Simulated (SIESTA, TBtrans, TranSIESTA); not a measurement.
# Green-function transport: 1 layer of Mo in W(100), on the host's in-plane sites, first of a series, part 2 of 2

How does the conductance change along a series of junctions, the first being 1 layer of Mo in W(100), on the host's in-plane sites? The current runs along the third cell vector; the first and last atoms are layers of the leads.

SIESTA 5.4.2, TranSIESTA 5.4.2 and TBtrans 5.4.2; LDA, numerical atomic orbitals (DZP), PseudoDojo norm-conserving files converted to PSML; Green functions with half-infinite leads (the session's first sound run).

So far, transmission at the Fermi level: step 4 (T(E) at 0 V, 14 atoms, case layers 1) 1.30; step 6 (2 layers of Mo in W(100), on the host's in-plane sites, case …) 1.25; step 8 (16 atoms, case layers 3) 1.21.

**10. Transmission at zero bias, 16 atoms, case layers 4**

This step: LDA, numerical atomic orbitals (DZP), PseudoDojo norm-conserving files converted to PSML; open system by non-equilibrium Green functions (TBtrans 5.4.2).

TBT.fdf reads:

```
TS.Voltage 0 eV
%block TBT.k
  16 0 0 0.0
  0 16 0 0.0
  0 0 1 0.0
%endblock TBT.k
%block TBT.Contour.line
  from -1.02 eV to 1.02 eV
  delta 0.04 eV
  method mid-rule
%endblock TBT.Contour.line
TBT.T.Bulk true
TBT.DOS.Gf true
TBT.T.Eig 0
TBT.Elecs.Eta 0.0001 eV
%include DEV.fdf
```

The run is started by

```
OMP_NUM_THREADS=1 mpirun -n 4 tbtrans TBT.fdf > s3.tbt0.out
```

Run time: 57 s. Hardware: 4 MPI ranks of Intel Xeon Platinum 8375C at 2.90GHz (Ice Lake), shared host; peak memory 0.22 GiB.

One spin. The transmission by energy, zero at the Fermi level:

energy (eV), transmission and a bar from the least value:
```
   -1.000       1.28 ######
   -0.920       1.27 ######
   -0.880       1.23 #####
   -0.800       1.17 ###
   -0.720       1.10 #
   -0.640       1.16 ###
   -0.600       1.15 ###
   -0.520       1.11 ##
   -0.440       1.05 
   -0.360       1.07 
   -0.320       1.09 #
   -0.240       1.10 #
   -0.160       1.11 #
   -0.120       1.09 #
   -0.040       1.19 ####
    0.000       1.20 ####
    0.040       1.23 #####
    0.120       1.26 #####
    0.160       1.29 ######
    0.240       1.49 ############
    0.320       1.51 ############
    0.360       1.57 ##############
    0.440       1.71 #################
    0.520       1.87 ######################
    0.600       1.86 #####################
    0.640       1.92 #######################
    0.720       2.05 ##########################
    0.800       2.02 ##########################
    0.880       2.03 ##########################
    0.920       2.06 ###########################
    1.000       2.19 ##############################
```

The conductance is 1.20 G0, 7.7 % under that of the case layers 1. By hand: Mott's formula S = −(π²k²T/3e) d ln T/dE has the factor 7.33 µV/K × eV at 300 K; T(−0.05 eV) = 1.178 and T(+0.05 eV) = 1.235 give a slope of 0.475 per eV and S ≈ -3.48 µV/K, against -3.82 from the full integral. Per area that is a resistance of 0.00108 Ω µm², or 0.127 fΩ m² once the contact resistance of the lead's 1.363 channels (thermal mean) is taken off.

**11. The junction at zero bias, 18 atoms, case layers 5**

This step: LDA, numerical atomic orbitals (DZP), PseudoDojo norm-conserving files converted to PSML; open system by non-equilibrium Green functions (TranSIESTA 5.4.2).

System of this step: 5 layers of Mo in W(100), on the host's in-plane sites. The cell holds 18 atoms: 13 W and 5 Mo. Cell: a = 3.180 Å, b = 3.180 Å, c = 28.471 Å, α = 90.0°, β = 90.0°, γ = 90.0°. Regions: left electrode layer, 4 atoms (4 W); scattering region, 10 atoms (5 W and 5 Mo); right electrode layer, 4 atoms (4 W). The structure's axis is c.

Changed here: layers 5.

DEV.fdf reads:

```
SystemLabel DEV
NumberOfAtoms 18
NumberOfSpecies 2
%block ChemicalSpeciesLabel
  1 74 W
  2 42 Mo
%endblock ChemicalSpeciesLabel
LatticeConstant 1.0 Ang
%block LatticeVectors
  3.180000 0.000000 0.000000
  0.000000 3.180000 0.000000
  0.000000 0.000000 28.470941
%endblock LatticeVectors
AtomicCoordinatesFormat Ang
%block AtomicCoordinatesAndAtomicSpecies
  0.000000 0.000000 0.795000 1
  1.590000 1.590000 2.385000 1
  0.000000 0.000000 3.975000 1
  1.590000 1.590000 5.565000 1
  0.000000 0.000000 7.155000 1
  1.590000 1.590000 8.745000 1
  0.000000 0.000000 10.320094 2
  1.590000 1.590000 11.880282 2
  0.000000 0.000000 13.440471 2
  1.590000 1.590000 15.000659 2
  0.000000 0.000000 16.560847 2
  1.590000 1.590000 18.135941 1
  0.000000 0.000000 19.725941 1
  1.590000 1.590000 21.315941 1
  0.000000 0.000000 22.905941 1
  1.590000 1.590000 24.495941 1
  0.000000 0.000000 26.085941 1
  1.590000 1.590000 27.675941 1
%endblock AtomicCoordinatesAndAtomicSpecies
XC.Functional LDA
XC.Authors PW92
PAO.BasisSize DZP
PAO.EnergyShift 0.01 Ry
PAO.SplitNorm 0.15
Mesh.Cutoff 300 Ry
ElectronicTemperature 300 K
Spin non-polarized
MaxSCFIterations 200
SCF.MustConverge true
SCF.DM.Tolerance 0.002
SCF.H.Tolerance 0.03 eV
TS.SCF.DM.Tolerance 0.0001
TS.SCF.H.Tolerance 2.205e-04 Ry
SCF.Mixer.Method Pulay
SCF.Mixer.Weight 0.05
SCF.Mixer.History 10
WriteMullikenPop 1
%block kgrid.MonkhorstPack
  8 0 0 0.0
  0 8 0 0.0
  0 0 2 0.0
%endblock kgrid.MonkhorstPack
%block TS.Elecs
  Left
  Right
%endblock TS.Elecs
%block TS.Elec.Left
  HS ELEC.TSHS
  DM-init bulk
  chemical-potential Left
  semi-inf-direction -A3
  electrode-position 1
  bulk true
  Eta 0.0001 eV
  Out-of-core true
  tbt.Out-of-core false
%endblock TS.Elec.Left
%block TS.Elec.Right
  HS ELEC.TSHS
  DM-init bulk
  chemical-potential Right
  semi-inf-direction +A3
  electrode-position end -1
  bulk true
  Eta 0.0001 eV
  Out-of-core true
  tbt.Out-of-core false
%endblock TS.Elec.Right
%block TS.ChemPots
  Left
  Right
%endblock TS.ChemPots
%block TS.ChemPot.Left
  mu V/2
  contour.eq
    begin
      C-Left
      T-Left
    end
%endblock TS.ChemPot.Left
%block TS.Contour.C-Left
  part circle
  from -100.0 eV + V/2 to -10 kT + V/2
  points 40
  method g-legendre
%endblock TS.Contour.C-Left
%block TS.Contour.T-Left
  part tail
  from prev to inf
  points 10
  method g-fermi
%endblock TS.Contour.T-Left
%block TS.ChemPot.Right
  mu -V/2
  contour.eq
    begin
      C-Right
      T-Right
    end
%endblock TS.ChemPot.Right
%block TS.Contour.C-Right
  part circle
  from -100.0 eV - V/2 to -10 kT - V/2
  points 40
  method g-legendre
%endblock TS.Contour.C-Right
%block TS.Contour.T-Right
  part tail
  from prev to inf
  points 10
  method g-fermi
%endblock TS.Contour.T-Right
TS.Elecs.Neglect.Principal true
TS.Contours.Eq.Pole 2.5 eV
%block TS.Contours.nEq
  neq
%endblock TS.Contours.nEq
%block TS.Contour.nEq.neq
  part line
  from -|V|/2 - 5 kT to |V|/2 + 5 kT
  delta 0.02 eV
  method mid-rule
%endblock TS.Contour.nEq.neq
Diag.ParallelOverK true
SaveElectrostaticPotential true
DM.UseSaveDM true
SolutionMethod transiesta
TS.Voltage 0 eV
TS.SCF.dQ.Converge false
TS.Contours.nEq.Eta 0.005 eV
```

The run is started by

```
OMP_NUM_THREADS=1 mpirun -n 4 siesta DEV.fdf > s4.scf0.out
```

It took 5.1 min on 4 MPI ranks; peak memory 1.2 GiB.

The open region is not held to a fixed charge; it ends 1.5e-4 electron over neutrality, which is small.

**12. Transmission at zero bias, 18 atoms, case layers 5**

This step: LDA, numerical atomic orbitals (DZP), PseudoDojo norm-conserving files converted to PSML; open system by non-equilibrium Green functions (TBtrans 5.4.2).

TBT.fdf is that of step 10.

The run is started by

```
OMP_NUM_THREADS=1 mpirun -n 4 tbtrans TBT.fdf > s4.tbt0.out
```

Elapsed: 66 s, on 4 MPI ranks; peak memory 0.27 GiB.

One spin. Transmission against energy, zero at the Fermi level:

```csv
energy (eV),transmission
-1.000,1.31
-0.920,1.30
-0.800,1.22
-0.720,1.14
-0.600,1.19
-0.520,1.14
-0.440,1.07
-0.320,1.11
-0.240,1.12
-0.160,1.12
-0.040,1.20
0.000,1.21
0.040,1.23
0.160,1.28
0.240,1.49
0.320,1.52
0.440,1.70
0.520,1.83
0.600,1.88
0.720,2.07
0.800,2.04
0.920,2.10
1.000,2.22
```

The conductance is 1.21 G0, 7.5 % under that of the case layers 1. Per area that is a resistance of 0.00108 Ω µm², or 0.124 fΩ m² once the contact resistance of the lead's 1.363 channels (thermal mean) is taken off.

**13. Self-consistent junction, 0 V, 18 atoms, case layers 6**

This step: LDA, numerical atomic orbitals (DZP), PseudoDojo norm-conserving files converted to PSML; open system by non-equilibrium Green functions (TranSIESTA 5.4.2).

System of this step: 6 layers of Mo in W(100), on the host's in-plane sites. The cell holds 18 atoms: 12 W and 6 Mo. Its edges and angles: a = 3.180 Å, b = 3.180 Å, c = 28.441 Å, α = 90.0°, β = 90.0°, γ = 90.0°. Regions: left electrode layer, 4 atoms (4 W); scattering region, 10 atoms (4 W and 6 Mo); right electrode layer, 4 atoms (4 W). The structure's axis is c.

Changed here: layers 6.

Edit DEV.fdf of step 11 so:

```diff
@@ -11,3 +11,3 @@
   0.000000 3.180000 0.000000
-  0.000000 0.000000 28.470941
+  0.000000 0.000000 28.441130
 %endblock LatticeVectors
@@ -26,9 +26,9 @@
   0.000000 0.000000 16.560847 2
-  1.590000 1.590000 18.135941 1
-  0.000000 0.000000 19.725941 1
-  1.590000 1.590000 21.315941 1
-  0.000000 0.000000 22.905941 1
-  1.590000 1.590000 24.495941 1
-  0.000000 0.000000 26.085941 1
-  1.590000 1.590000 27.675941 1
+  1.590000 1.590000 18.121036 2
+  0.000000 0.000000 19.696130 1
+  1.590000 1.590000 21.286130 1
+  0.000000 0.000000 22.876130 1
+  1.590000 1.590000 24.466130 1
+  0.000000 0.000000 26.056130 1
+  1.590000 1.590000 27.646130 1
 %endblock AtomicCoordinatesAndAtomicSpecies
```

The run is started by

```
OMP_NUM_THREADS=1 mpirun -n 4 siesta DEV.fdf > s5.scf0.out
```

Elapsed: 3.3 min, on 4 MPI ranks; peak memory 1.2 GiB.

The open region is not held to a fixed charge; it ends 5.7e-4 electron over neutrality, which is small.

**14. T(E) at 0 V, 18 atoms, case layers 6**

This step: LDA, numerical atomic orbitals (DZP), PseudoDojo norm-conserving files converted to PSML; open system by non-equilibrium Green functions (TBtrans 5.4.2).

TBT.fdf is that of step 12.

The run is started by

```
OMP_NUM_THREADS=1 mpirun -n 4 tbtrans TBT.fdf > s5.tbt0.out
```

Wall time 63 s (4 MPI ranks); peak memory 0.23 GiB.

One spin. Table of transmission by energy, zero at the Fermi level:

```csv
energy (eV),transmission
-1.000,1.31
-0.920,1.33
-0.880,1.28
-0.800,1.24
-0.720,1.16
-0.640,1.21
-0.600,1.22
-0.520,1.16
-0.440,1.07
-0.360,1.09
-0.320,1.11
-0.240,1.12
-0.160,1.14
-0.120,1.10
-0.040,1.21
0.000,1.23
0.040,1.26
0.120,1.27
0.160,1.30
0.240,1.50
0.320,1.55
0.360,1.58
0.440,1.74
0.520,1.89
0.600,1.88
0.640,1.94
0.720,2.06
0.800,2.05
0.880,2.08
0.920,2.07
1.000,2.23
```

The conductance is 1.23 G0, 5.6 % under that of the case layers 1. Per area that is a resistance of 0.00106 Ω µm², or 0.103 fΩ m² once the contact resistance of the lead's 1.363 channels (thermal mean) is taken off.

**15. The series**

This step: conductance over a series of junctions (SIESTA post-processed).

The members are gathered to read the trend.

Conductance against layers:

```csv
layers,"conductance (G0 = 2e²/h, a cell)"
1.00,1.30
2.00,1.26
3.00,1.22
4.00,1.20
5.00,1.21
6.00,1.23
```

**16. The junction at zero bias, 14 atoms: bulk = false, negf = false and bias = [0]**

This step: LDA, numerical atomic orbitals (DZP), PseudoDojo norm-conserving files converted to PSML; periodic run of the junction (SIESTA 5.4.2).

System of this step: 1 layer of Mo in W(100), on the host's in-plane sites. The cell holds 14 atoms: 13 W and 1 Mo. Its edges and angles: a = 3.180 Å, b = 3.180 Å, c = 22.230 Å, α = 90.0°, β = 90.0°, γ = 90.0°. Regions: left electrode layer, 4 atoms (4 W); scattering region, 6 atoms (5 W and 1 Mo); right electrode layer, 4 atoms (4 W). The structure's axis is c.

Changed here: layers 1; bulk no, periodic cell. Taking the junction's own Hamiltonian in the lead layers tests how bulk-like they are.

Edit DEV.fdf of step 13 so:

```diff
@@ -1,3 +1,3 @@
 SystemLabel DEV
-NumberOfAtoms 18
+NumberOfAtoms 14
 NumberOfSpecies 2
@@ -11,3 +11,3 @@
   0.000000 3.180000 0.000000
-  0.000000 0.000000 28.441130
+  0.000000 0.000000 22.230188
 %endblock LatticeVectors
@@ -22,13 +22,9 @@
   0.000000 0.000000 10.320094 2
-  1.590000 1.590000 11.880282 2
-  0.000000 0.000000 13.440471 2
-  1.590000 1.590000 15.000659 2
-  0.000000 0.000000 16.560847 2
-  1.590000 1.590000 18.121036 2
-  0.000000 0.000000 19.696130 1
-  1.590000 1.590000 21.286130 1
-  0.000000 0.000000 22.876130 1
-  1.590000 1.590000 24.466130 1
-  0.000000 0.000000 26.056130 1
-  1.590000 1.590000 27.646130 1
+  1.590000 1.590000 11.895188 1
+  0.000000 0.000000 13.485188 1
+  1.590000 1.590000 15.075188 1
+  0.000000 0.000000 16.665188 1
+  1.590000 1.590000 18.255188 1
+  0.000000 0.000000 19.845188 1
+  1.590000 1.590000 21.435188 1
 %endblock AtomicCoordinatesAndAtomicSpecies
@@ -44,6 +40,4 @@
 SCF.MustConverge true
-SCF.DM.Tolerance 0.002
-SCF.H.Tolerance 0.03 eV
-TS.SCF.DM.Tolerance 0.0001
-TS.SCF.H.Tolerance 2.205e-04 Ry
+SCF.DM.Tolerance 0.0001
+SCF.H.Tolerance 0.001 eV
 SCF.Mixer.Method Pulay
@@ -55,3 +49,3 @@
   0 8 0 0.0
-  0 0 2 0.0
+  0 0 3 0.0
 %endblock kgrid.MonkhorstPack
@@ -63,3 +57,2 @@
   HS ELEC.TSHS
-  DM-init bulk
   chemical-potential Left
@@ -67,3 +60,3 @@
   electrode-position 1
-  bulk true
+  bulk false
   Eta 0.0001 eV
@@ -74,3 +67,2 @@
   HS ELEC.TSHS
-  DM-init bulk
   chemical-potential Right
@@ -78,3 +70,3 @@
   electrode-position end -1
-  bulk true
+  bulk false
   Eta 0.0001 eV
@@ -141,5 +133,3 @@
 DM.UseSaveDM true
-SolutionMethod transiesta
-TS.Voltage 0 eV
-TS.SCF.dQ.Converge false
-TS.Contours.nEq.Eta 0.005 eV
+SolutionMethod diagon
+TS.HS.Save true
```

The run is started by

```
OMP_NUM_THREADS=1 mpirun -n 4 siesta DEV.fdf > s0.v0.scf0.out
```

Elapsed: 64 s, on 4 MPI ranks; peak memory 1.1 GiB.

**17. Transmission at zero bias, 14 atoms: bulk = false, negf = false and bias = [0]**

This step: LDA, numerical atomic orbitals (DZP), PseudoDojo norm-conserving files converted to PSML; Hamiltonian of the periodic cell between leads' self-energies (TBtrans 5.4.2).

Edit TBT.fdf of step 14 so:

```diff
@@ -1,2 +1,3 @@
 TS.Voltage 0 eV
+TBT.HS DEV.TSHS
 %block TBT.k
```

The run is started by

```
OMP_NUM_THREADS=1 mpirun -n 4 tbtrans TBT.fdf > s0.v0.tbt0.out
```

The job ended after 69 s (4 MPI ranks; peak memory 0.24 GiB).

One spin. The transmission by energy, zero at the Fermi level:

```csv
energy (eV),transmission
-1.000,1.31
-0.960,1.30
-0.880,1.29
-0.840,1.25
-0.800,1.22
-0.720,1.17
-0.680,1.16
-0.640,1.23
-0.560,1.17
-0.520,1.17
-0.440,1.08
-0.400,1.11
-0.360,1.11
-0.280,1.13
-0.240,1.18
-0.200,1.18
-0.120,1.14
-0.080,1.20
-0.040,1.27
0.000,1.30
0.040,1.36
0.080,1.36
0.120,1.37
0.200,1.51
0.240,1.57
0.280,1.60
0.360,1.66
0.400,1.74
0.440,1.86
0.520,1.94
0.560,1.96
0.640,2.00
0.680,2.11
0.720,2.12
0.800,2.10
0.840,2.11
0.880,2.13
0.960,2.32
1.000,2.35
```

The conductance is 1.30 G0, within 0.5 % of that of the case layers 1. Per area that is a resistance of 0.00100 Ω µm², or 0.0439 fΩ m² once the contact resistance of the lead's 1.363 channels (thermal mean) is taken off.

**18. The series together**

The series side by side:

```csv
case,conductance (G₀)
layers 1,1.303
layers 2,1.256
layers 3,1.216
layers 4,1.203
layers 5,1.206
layers 6,1.230
"layers 1; bulk no, periodic cell",1.303
```

The runs together. Table of transmission by energy, zero at the Fermi level:

```csv
energy (eV),layers 1,layers 2,layers 3,layers 5,layers 6,"layers 1; bulk no, periodic cell"
-1.000,1.31,1.25,1.25,1.31,1.31,1.31
-0.920,1.33,1.26,1.25,1.30,1.33,1.33
-0.800,1.20,1.16,1.15,1.22,1.24,1.22
-0.720,1.17,1.10,1.09,1.14,1.16,1.17
-0.600,1.23,1.17,1.14,1.19,1.22,1.23
-0.520,1.17,1.13,1.10,1.14,1.16,1.17
-0.400,1.11,1.08,1.07,1.09,1.09,1.11
-0.320,1.13,1.10,1.09,1.11,1.11,1.13
-0.200,1.18,1.14,1.12,1.13,1.14,1.18
-0.120,1.14,1.12,1.09,1.11,1.10,1.14
0.000,1.30,1.25,1.21,1.21,1.23,1.30
0.120,1.37,1.32,1.28,1.24,1.27,1.37
0.200,1.52,1.46,1.43,1.38,1.40,1.51
0.320,1.61,1.56,1.54,1.52,1.55,1.61
0.400,1.74,1.71,1.69,1.65,1.68,1.74
0.480,1.91,1.81,1.79,1.78,1.82,1.91
0.600,1.92,1.87,1.85,1.88,1.88,1.91
0.720,2.12,2.05,2.01,2.07,2.06,2.12
0.800,2.10,2.02,1.99,2.04,2.05,2.10
0.880,2.13,2.03,2.03,2.11,2.08,2.13
1.000,2.35,2.22,2.15,2.22,2.23,2.35
```

**19. What came out**

| Quantity | Value |
| --- | --- |
| conductance, layers 1 | 1.30 G₀ |
| conductance, layers 1; bulk no, periodic cell | 1.30 G₀ |

In words: The conductance goes from 1.30 to 1.23 G0 as the number of layers goes from 1 to 6, not monotonically: its largest value, 1.30 G0, lies at 1 and its least, 1.20 G0, at 4. In the case layers 1 the junction passes 96 % of what the lead's channels allow, close to ballistic. The geometry stands as built, unrelaxed. The transverse mesh and the energy step were not refined, so the conductance is not shown to be converged. TranSIESTA warns that the electrodes have fewer than the 20 k-points along the current that it recommends. The film keeps the host's in-plane lattice and layer stacking, a strained phase that need not be stable. Spin-orbit coupling is left out. Of the session's 22 records, 6 are not shown: repeated electrode runs and relaxations, cycles of the same form as earlier ones, some side tests of settings, or summaries that rest on unsound runs.

[Logs are printed without paths, hosts, clocks, repeated set-up lines and the standing remarks that a program may print on its own settings, such as how far it seeks lower states.]

[Hosts, paths, dates, database ids (printed as entryN), source tags and the programs' standing remarks are cut or masked in the printed files.]
